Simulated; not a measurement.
# Ba on Au(111): change of the work function, part 2 of 2

How does one ordered layer of Ba (hcp site) change the work function of Au(111), and what dipole does each adsorbate carry?

Plane-wave DFT, r2SCAN, built-in PAW (the session's first sound run).

So far, work function, upper face (eV): step 2 (the clean slab) 5.14; step 3 (the covered slab) 2.06; step 5 (the slab at 0.25 ML, atoms frozen) 2.06; step 6 (the substrate of the 0.25 ML cell alone) 5.24; step 7 (the adsorbate layer of the 0.25 ML cell alone) 2.34.

## (9) A changed input

This step: plane-wave DFT, r2SCAN, built-in PAW, but for the change named below.

System of this step: Ba/Au(111). The cell holds 17 atoms: 16 Au and 1 Ba. Cell: a = 5.770 Å, b = 5.770 Å, c = 28.478 Å, α = 90.0°, β = 90.0°, γ = 60.0°. Vacuum lies along c.

A run with a changed input: it repeats the earlier run at 0.25 ML with basis.ecutwfc to 450 eV, scf.lower_state_search to off and hamiltonian.xc from r2scan to lda; its output block differs too.

input.yaml reads:

```yaml
crystal:
  lattice:
    - [5.7699913344, 0.0, 0.0]
    - [2.8849956672, 4.9969590752, 0.0]
    - [0.0, 0.0, 28.4782395466]
  atoms:
    - { symbol: Au, position: [0.0, 0.0, 0.316030771] }
    - { symbol: Au, position: [0.1666666667, 0.1666666667, 0.3987461753] }
    - { symbol: Au, position: [0.3333333333, 0.3333333333, 0.4826491125] }
    - { symbol: Au, position: [0.0, 0.0, 0.5685256505] }
    - { symbol: Au, position: [0.0, 0.5, 0.316030771] }
    - { symbol: Au, position: [0.1666666667, 0.6666666667, 0.3987461753] }
    - { symbol: Au, position: [0.3333333333, 0.8333333333, 0.4826491125] }
    - { symbol: Au, position: [0.0, 0.5, 0.5685256505] }
    - { symbol: Au, position: [0.5, 0.0, 0.316030771] }
    - { symbol: Au, position: [0.6666666667, 0.1666666667, 0.3987461753] }
    - { symbol: Au, position: [0.8333333333, 0.3333333333, 0.4826491125] }
    - { symbol: Au, position: [0.5, 0.0, 0.5685256505] }
    - { symbol: Au, position: [0.5, 0.5, 0.316030771] }
    - { symbol: Au, position: [0.6666666667, 0.6666666667, 0.3987461753] }
    - { symbol: Au, position: [0.8333333333, 0.8333333333, 0.4826491125] }
    - { symbol: Au, position: [0.5, 0.5, 0.5685256505] }
    - { symbol: Ba, position: [0.3333333333, 0.3333333333, 0.683969229] }
kpoints:
  mp_grid: { grid: [6, 6, 1] }
hamiltonian:
  xc: lda
scf:
  occupations: { method: fermi_dirac, width: 0.1 }
  convergence: { dr2_threshold: 1.0e-08 }
  lower_state_search: "off"
efield:
  axis: 3
  dipole_correction: true
  ramp_position: 0.97
  ramp_width: 0.06
relax:
  f_tol: 0.02
  max_steps: 60
  constraints: [{ sites: [0, 1, 4, 5, 8, 9, 12, 13] }]
output:
  bader: true
  dos: { projected: true, e_range: [-8, 4] }
  write_potential: true
  write_density: true
  volumetric_format: npy
basis:
  ecutwfc: "450 eV"
```

Launch:

```
$ dft run input.yaml --threads 4 --pin off --max-ram 12288MiB --backend cpu --events-out ev --progress --plain --runs-dir out
```

Wall time 5.1 min (4 threads of Arm Neoverse V2, shared host); peak memory 3.8 GiB.

Step by step:

| step | energy less that of the first step (eV) | largest force component (eV/Å) |
| --- | --- | --- |
| 1 | 0.0000 | 1.6192 |
| 2 | -0.3097 | 1.6354 |
| 3 | -0.6257 | 1.5075 |
| 4 | -0.8892 | 1.1075 |
| 5 | -1.0853 | 0.7676 |
| 6 | -1.1828 | 0.2656 |
| 7 | -1.1898 | 0.0232 |
| 8 | -1.1902 | 0.0051 |

The run keeps the 6 symmetry operations that it works with, so distortions that break them were not tested.

The atoms that moved most (Å):

| atom | dx | dy | dz | length |
| --- | --- | --- | --- | --- |
| Ba17 | 0.000 | 0.000 | -1.052 | 1.052 |
| Au16 | 0.038 | 0.022 | -0.225 | 0.229 |
| Au12 | 0.000 | -0.043 | -0.225 | 0.229 |
| Au8 | -0.038 | 0.022 | -0.225 | 0.229 |
| Au7 | -0.014 | 0.008 | -0.100 | 0.101 |
| Au11 | 0.000 | -0.017 | -0.100 | 0.101 |
| Au15 | 0.014 | 0.008 | -0.100 | 0.101 |
| Au3 | 0.000 | 0.000 | -0.091 | 0.091 |

The relaxed structure:

```xyz
17
Lattice="5.7700 0.0000 0.0000 2.8850 4.9970 0.0000 0.0000 0.0000 28.4782" Properties=species:S:1:pos:R:3
Au    0.0000    0.0000    9.0000
Au    1.4425    0.8328   11.3556
Au    2.8850    1.6657   13.6543
Au    0.0000    0.0000   16.1707
Au    1.4425    2.4985    9.0000
Au    2.8850    3.3313   11.3556
Au    4.3131    4.1724   13.6452
Au    1.4049    2.5202   15.9653
Au    2.8850    0.0000    9.0000
Au    4.3275    0.8328   11.3556
Au    5.7700    1.6491   13.6452
Au    2.8850   -0.0434   15.9653
Au    4.3275    2.4985    9.0000
Au    5.7700    3.3313   11.3556
Au    7.2269    4.1724   13.6452
Au    4.3651    2.5202   15.9653
Ba    2.8850    1.6657   18.4267
```

Numbers from this step:

* energy at zero smearing: -211616.2713 eV
* work function, upper face: 2.238 eV
* work function, lower face: 5.578 eV
* dipole along the normal: 0.5321 e·Å
* step between the vacuum levels: -3.340 eV

The density of states has structure finer than the step of the table below, so its rows give means over 0.25 eV, whole bins alone (the curve runs from -8 to 1.98 eV). Peaks (eV: height): -4.540: 78.7, -4.480: 66.0, -4.420: 59.9, -4.150: 69.7, -3.490: 49.8, -2.830: 52.2, -2.200: 61.0.

The density of states by energy, zero at the Fermi level; means over each step:

| energy (eV) | density of states (states/eV a cell) |
| --- | --- |
| -7.75 | 3.12 |
| -7.50 | 2.16 |
| -7.25 | 7.76 |
| -7.00 | 10.1 |
| -6.75 | 17.7 |
| -6.50 | 24.6 |
| -6.25 | 26.1 |
| -6.00 | 25.3 |
| -5.75 | 19.6 |
| -5.50 | 22.6 |
| -5.25 | 23.3 |
| -5.00 | 29.9 |
| -4.75 | 30.8 |
| -4.50 | 52.6 |
| -4.25 | 39.4 |
| -4.00 | 28.0 |
| -3.75 | 29.7 |
| -3.50 | 32.3 |
| -3.25 | 26.2 |
| -3.00 | 36.2 |
| -2.75 | 38.5 |
| -2.50 | 27.5 |
| -2.25 | 35.5 |
| -2.00 | 40.1 |
| -1.75 | 20.8 |
| -1.50 | 7.82 |
| -1.25 | 5.23 |
| -1.00 | 6.98 |
| -0.75 | 3.68 |
| -0.50 | 3.97 |
| -0.25 | 7.69 |
| 0.00 | 7.15 |
| 0.25 | 7.37 |
| 0.50 | 6.03 |
| 0.75 | 4.87 |
| 1.00 | 9.70 |
| 1.25 | 11.3 |
| 1.50 | 8.13 |
| 1.75 | 10.3 |

Projected DOS per atom over height of the atomic layer and energy from the Fermi level. Layers: Au4 Au4 Au4 Au4 Ba from below.

Values in states/eV, 22 rows by 5 columns, each cell a mean:
```
0.15 0.22 0.15 0.16 0.28
0.28 0.21 0.28 0.21 0.24
0.13 0.19 0.17 0.21 0.38
0.26 0.28 0.19 0.25 0.67
0.38 0.27 0.33 0.33 0.63
0.17 0.18 0.22 0.19 0.25
0.45 0.33 0.27 0.30 0.25
0.45 0.35 0.43 0.31 0.22
2.15 2.42 2.09 0.95 0.16
2.37 2.06 1.95 1.45 0.10
2.98 1.58 2.00 2.39 0.12
2.24 1.33 1.94 2.34 0.12
2.36 1.43 1.27 2.39 0.11
2.91 1.95 1.87 2.58 0.08
2.10 2.71 2.50 3.21 0.07
1.35 1.79 1.92 1.91 0.04
1.29 1.53 1.23 1.75 0.02
1.34 1.74 1.45 1.27 0.02
0.67 1.95 2.09 1.49 0.03
0.42 1.17 1.24 0.62 0.04
0.20 0.46 0.53 0.36 0.04
0.11 0.22 0.20 0.16 0.03
```
Columns: height of the atomic layer (Å) from 9 to 18.4; rows upwards: energy from the Fermi level (eV) from -7.96 to 1.95.

| quantity | this run | earlier run | difference |
| --- | --- | --- | --- |
| work function, upper face (eV) | 2.238 | 2.063 | 0.18 |
| work function, lower face (eV) | 5.578 | 5.237 | 0.34 |
| dipole along the normal (e·Å) | 0.5321 | 0.5058 | 0.026 |

What moves beyond 0.01 in its unit (for the dipole 0.5 % and 5e-5 e·Å): work function, lower face (+0.34 eV), work function, upper face (+0.175 eV) and dipole along the normal (+0.0263 e·Å).

## (10) A changed input

This step: plane-wave DFT, r2SCAN, built-in PAW.

System of this step: Au(111). The cell holds 4 atoms: 4 Au. Its edges and angles: a = 2.885 Å, b = 2.885 Å, c = 25.067 Å, α = 90.0°, β = 90.0°, γ = 60.0°. Vacuum lies along c.

Another changed input: it repeats the earlier run at 0 ML with scf.mixing.preconditioner to ldos, basis.xc_grid to 2 and scf.occupations.method from fermi_dirac to gaussian.

input.yaml reads:

```yaml
crystal:
  lattice:
    - [2.8849956672, 0.0, 0.0]
    - [1.4424978336, 2.4984795376, 0.0]
    - [0.0, 0.0, 25.0667672949]
  atoms:
    - { symbol: Au, position: [0.0, 0.0, 0.3590411118] }
    - { symbol: Au, position: [0.3333333333, 0.3333333333, 0.4530137039] }
    - { symbol: Au, position: [0.6666666667, 0.6666666667, 0.5469862961] }
    - { symbol: Au, position: [0.0, 0.0, 0.6409588882] }
kpoints:
  mp_grid: { grid: [12, 12, 1] }
hamiltonian:
  xc: r2scan
scf:
  occupations: { method: gaussian, width: 0.1 }
  convergence: { dr2_threshold: 1.0e-08 }
  mixing: { preconditioner: ldos }
efield:
  axis: 3
  dipole_correction: true
  ramp_position: 0.97
  ramp_width: 0.06
relax:
  f_tol: 0.02
  max_steps: 60
  constraints: [{ sites: [0, 1] }]
output:
  write_potential: true
  write_density: true
  volumetric_format: npy
basis:
  xc_grid: 2
```

Wall time 26 s (4 threads); peak memory 0.7 GiB; 1.7 min of CPU time.

Relaxation path:

| step | energy less that of the first step (eV) | largest force component (eV/Å) |
| --- | --- | --- |
| 1 | 0.0000 | 0.2505 |
| 2 | -0.0037 | 0.1456 |
| 3 | -0.0095 | 0.0096 |

The run keeps the 6 symmetry operations that it works with, so distortions that break them were not tested.

The atoms that moved most (Å):

| atom | dx | dy | dz | length |
| --- | --- | --- | --- | --- |
| Au4 | 0.000 | 0.000 | 0.098 | 0.098 |
| Au3 | 0.000 | 0.000 | 0.023 | 0.023 |

Final coordinates:

```
Au
1.0
     2.88500    0.00000    0.00000
     1.44250    2.49848    0.00000
     0.00000    0.00000   25.06677
Au
4
Direct
  0.00000 0.00000 0.35904
  0.33333 0.33333 0.45301
  0.66667 0.66667 0.54791
  0.00000 0.00000 0.64488
```

Numbers from this step:

```
energy at zero smearing        : -52653.2245 eV
work function, upper face      : 5.083 eV
work function, lower face      : 5.050 eV
dipole along the normal        : -0.001296 e·Å
step between the vacuum levels : 0.03252 eV
```

| quantity | this run | earlier run | difference |
| --- | --- | --- | --- |
| work function, upper face (eV) | 5.083 | 5.143 | -0.060 |
| work function, lower face (eV) | 5.050 | 5.098 | -0.048 |
| dipole along the normal (e·Å) | -0.001296 | -0.001780 | 4.8e-4 |

What moves beyond 0.01 in its unit (for the dipole 0.5 % and 5e-5 e·Å): dipole along the normal (+0.000484 e·Å), work function, upper face (-0.06 eV) and work function, lower face (-0.0479 eV).

## (11) Summary of results

```yaml
work_function_of_the_clean_face: 5.14 eV
work_function_at_0p25_ml: 2.06 eV
dipole_per_adsorbate_at_0p25_ml_positive_end_outwards: 2.46 D
step_of_the_potential_from_the_moved_charge_at_0p25_ml_upper_less_lower_side_atoms_held: -3.32 eV
```

Ba lowers the work function of Au(111) at the lowest coverage, by 3.08 eV: the adsorbate layer has its positive end outwards. One coverage alone was completed, so no trend follows. The slab has 4 layers, at the tabulated experimental lattice constant, one starting site was run, and quantum-size effects of a slab this thin can reach one or two tenths of an eV.

[Logs are printed without paths, hosts, clocks, repeated set-up lines and the standing remarks that a program may print on its own settings, such as how far it seeks lower states.]

[Hosts, paths, dates, database ids (printed as entryN), source tags and the programs' standing remarks are cut or masked in the printed files.]

[Maps of the electrostatic potential energy from the program leave out the sawtooth potential of an applied field or a dipole correction, so their vacuum need not be flat; planar profiles and work functions include it.]

[The density of states shown here was stored with 400 of the rows of the run's finer table, so its peaks can read low, often by over a quarter, or be missed, and its means over a window can be off by a tenth or more.]
